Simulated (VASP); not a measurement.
# Shear deformation potential b of 3C-SiC and the splitting of its valence top under uniaxial stress along [001]

## Problem

Cubic silicon carbide, 3C-SiC, has its valence maximum at Γ, where three p-like states share one energy. Strain separates them. The state that ends on top collects the holes, and its orientation affects how easily they move along and across the strain axis. A designer of a p-type stress sensor therefore needs both the order of the levels and their distance.

Two computed crystals strained equally along [100] and [010], and free to relax along [001], supply the deformation potential. It is then to be carried over to a crystal under uniaxial stress along [001]. Strain along [001] is written $\varepsilon_\perp$ in the biaxial crystals and $\varepsilon_{\rm ax}^*$ in the uniaxial one; strain across it is $\varepsilon_\parallel$ and $\varepsilon_{\rm tr}^*$. The shear measure $\delta$ is the strain along [001] less the strain across it.

| quantity | symbol | value | unit | origin |
| --- | --- | --- | --- | --- |
| imposed strain along the axis [001] of the case to be predicted | $\varepsilon_{\rm ax}^*$ | −1 | % | imposed in the run |
| strain across the axis of the case to be predicted | $\varepsilon_{\rm tr}^*$ | 0.2690 | % | computed [1] |
| stress along the axis, tension positive | $\sigma^*$ | −3.23 | GPa | computed [1] |

[1] Computed: VASP 6.6.1, plane waves and PAW, LDA, atoms relaxed at each strain.

The next table gives the valence levels of the two biaxial crystals as depths below the highest level, $v_1=0$. They were computed with the TB-mBJ potential, without spin-orbit coupling, on cells relaxed in LDA.

Biaxial (001) rows: depth of the second and third valence levels at Γ below the top; δ = ε⊥ − ε∥ (computed: VASP 6.6.1, plane waves and PAW, TB-mBJ potential, no spin-orbit coupling, on cells and atoms relaxed with LDA; strains from the relaxation):

| ε∥ (%) | ε⊥ (%) | δ (%) | v₂ (eV) | v₃ (eV) |
| --- | --- | --- | --- | --- |
| −1.0 | 0.699 | 1.699 | 0.0000 | 0.1340 |
| 1.0 | −0.715 | −1.715 | 0.1272 | 0.1272 |

1. Derive the shifts of the three p states to first order in a strain symmetric about [001].
2. Find the shear deformation potential $b$, including its sign, from the two biaxial crystals.
3. Predict the levels of the uniaxially compressed crystal. Which state is on top, and how far above the others?
4. How far does the axial state move from the mean level for each gigapascal of stress?

## Three p states in a tetragonal strain

In coordinates that deform with the crystal, the strained lattice keeps its original period, and strain becomes a perturbation. Pikus and Bir's treatment keeps the part linear in strain,

$$H=H_0+\sum_{k,l}\varepsilon_{kl}V_{kl},$$

and diagonalises it within the three states $|x\rangle,|y\rangle,|z\rangle$. Terms quadratic in strain, including those from mixing with other bands, are dropped here. So is spin-orbit coupling, which for these light elements is small against the shear energy at the strains used.

The strain has only the components $\varepsilon_{xx}=\varepsilon_{yy}=\varepsilon_\parallel$ and $\varepsilon_{zz}=\varepsilon_\perp$. A half-turn about $x$ reverses $|y\rangle$ but leaves $|x\rangle$ and every $V_{kk}$ unchanged, so $\langle x|V_{kk}|y\rangle=0$; the other off-diagonal elements vanish likewise. Cubic symmetry leaves two independent integrals,

$$A=\langle x|V_{xx}|x\rangle,\qquad B=\langle x|V_{yy}|x\rangle=\langle x|V_{zz}|x\rangle,$$

and their cyclic copies. The shifts are

$$\Delta E_z=A\varepsilon_\perp+2B\varepsilon_\parallel,$$

$$\Delta E_x=\Delta E_y=(A+B)\varepsilon_\parallel+B\varepsilon_\perp.$$

Their mean follows the volume change alone:

$$\overline{\Delta E}=\frac{\Delta E_x+\Delta E_y+\Delta E_z}{3}=\frac{A+2B}{3}\,(2\varepsilon_\parallel+\varepsilon_\perp).$$

Subtracting it, and defining $b=(A-B)/3$, gives

$$\Delta E_z-\overline{\Delta E}=\frac{2}{3}(A-B)(\varepsilon_\perp-\varepsilon_\parallel)=2b\delta\equiv\delta E,$$

$$\Delta E_x-\overline{\Delta E}=-\frac{1}{3}(A-B)(\varepsilon_\perp-\varepsilon_\parallel)=-b\delta=-\frac{\delta E}{2}.$$

For equal strain in all directions $\delta=0$, and the three levels stay together, as they must.

## The deformation potential from two opposite strains

The degeneracies identify the states: the double level is the pair $|x\rangle,|y\rangle$. It is on top in the compressed crystal and below the single level in the stretched one. A level at depth $v_i$ lies above the mean by $(v_1+v_2+v_3)/3-v_i$. For the pair this gives

$$h^{(c)}_{001}=\frac{0+0.1340}{3}=0.04467\ \text{eV},$$

$$h^{(t)}_{001}=\frac{0.1272+0.1272}{3}-0.1272=-0.04240\ \text{eV}.$$

Since $h=-b\delta$, the slope between the two crystals yields $b$. The factor 100 converts strain from per cent:

$$b=-100\times\frac{0.04467-(-0.04240)}{1.699-(-1.715)}=-2.550\ \text{eV}.$$

Taken singly, through $b=-h/\delta$, the compressed crystal would give a $b$ about 3 % larger in size than this, and the stretched one a $b$ about 3 % smaller in size. The difference shows a term quadratic in strain. Such a term has the same value for opposite strains, so it nearly cancels in the two-point slope.

## Levels under uniaxial compression

The crystal shortens along [001] and widens across it:

$$\delta^*=-1.000-0.2690=-1.269\ \%.$$

The shear energy is

$$\delta E^*=2b\,\frac{\delta^*}{100}=\frac{2\times(-2.550)\times(-1.269)}{100}=0.06472\ \text{eV}.$$

Measured from the mean, the levels are

$$E_{p\parallel}=\delta E^*=0.06472\ \text{eV},$$

$$E_{p\perp}=-\frac{\delta E^*}{2}=-\frac{0.06472}{2}=-0.03236\ \text{eV}.$$

The single p state along [001] is on top. The pair across the axis lies below it by

$$v^*=|-0.03236-0.06472|=0.09708\ \text{eV}.$$

## Shift for each gigapascal

With tension counted positive,

$$\frac{\delta E^*}{\sigma^*}=\frac{1000\times0.06472}{-3.23}=-20.0\ \text{meV/GPa}.$$

Each gigapascal of compression thus raises the axial state by 20.0 meV from the mean. The splitting grows one and a half times as fast, because the pair moves down by half as much.

| step | symbol | value | unit |
| --- | --- | --- | --- |
| level of the two in-plane p states above the mean of the three levels, compressed (001) row (it is the top level) | $h^{(c)}_{001}$ | 0.04467 | eV |
| the same, stretched (001) row (it is the second level) | $h^{(t)}_{001}$ | −0.04240 | eV |
| shear deformation potential b | $b$ | −2.550 | eV |
| shear measure of the case to be predicted | $\delta^*$ | −1.269 | % |
| shear energy | $\delta E^*$ | 0.06472 | eV |
| level of the two p states across the axis, from the mean | $E_{p\perp}$ | −0.03236 | eV |
| level of the p state along the axis | $E_{p\parallel}$ | 0.06472 | eV |
| splitting between the single and the double level | $v^*$ | 0.09708 | eV |
| shear energy for each GPa of stress | $\delta E^*/\sigma^*$ | −20.0 | meV/GPa |

| quantity | estimate | reference | unit | estimate less reference |
| --- | --- | --- | --- | --- |
| splitting of the valence top | 0.09708 | 0.09570 (a) | eV | +0.0014 (+1.4 %) |

(a) Full calculation of the withheld case: VASP 6.6.1, plane waves and PAW, TB-mBJ potential, no spin-orbit coupling, on cells and atoms relaxed with LDA.

## What the small miss says about SiC

The reference is a direct TB-mBJ calculation of the uniaxially compressed crystal, made in the same way as the two from which $b$ was taken. The estimate is too large by 1.4 %, more than the rounding of the levels explains.

The quadratic term seen in the biaxial crystals is the likely cause, since it would give the right sign and roughly the right size. The uniaxially compressed crystal has negative $\delta$, like the stretched biaxial one, which by itself gives a $b$ about 3 % smaller in size than the two-point value. The relative effect of a quadratic term grows in proportion to strain. At roughly three quarters of that shear it should make the linear estimate about 2 % too large. That the miss is somewhat smaller may come from the volume, which shrinks here but grows in the stretched biaxial crystal; this last point is conjecture.

For SiC at strains near one per cent, then, the valence top responds almost linearly to tetragonal shear, and one constant serves both biaxial strain and uniaxial stress. The comparison tests this linearity and not the value of $b$ in a real crystal. An error of, say, ten per cent in $b$ would change the splitting by the same fraction, but the order of the levels depends only on the sign of $b$.

The model fails at both ends of the strain range. At larger strain the quadratic term grows. At a few tenths of a gigapascal the predicted splitting is only about ten meV, and spin-orbit coupling can no longer be left out: it mixes the axial state with the pair, and the simple picture of one single and one double p level is lost.

Wall times in the study that this comes from, which may hold more runs than are used here (VASP, SiC, 2 atoms, cutoff 600 eV), on shared hosts:

| run | level | k-mesh | hardware | runs | wall time |
| --- | --- | --- | --- | --- | --- |
| cell relaxation | LDA | 12×12×12 | 8 MPI ranks of Intel Xeon Platinum 8488C (Sapphire Rapids) | 4 | 3 to 9.4 s each |
| relaxation of atoms | LDA | 12×12×12 | 2 MPI ranks of Intel Xeon Platinum 8488C (Sapphire Rapids) | 40 | 5.6 to 28 s each |
| SCF and bands | TB-mBJ | 9×9×9 | 2 MPI ranks of Intel Xeon Platinum 8488C (Sapphire Rapids) | 18 | 12 to 50 s each |
| SCF and bands | r2SCAN | 9×9×9 | 2 MPI ranks of Intel Xeon Platinum 8488C (Sapphire Rapids) | 9 | 17 to 56 s each |
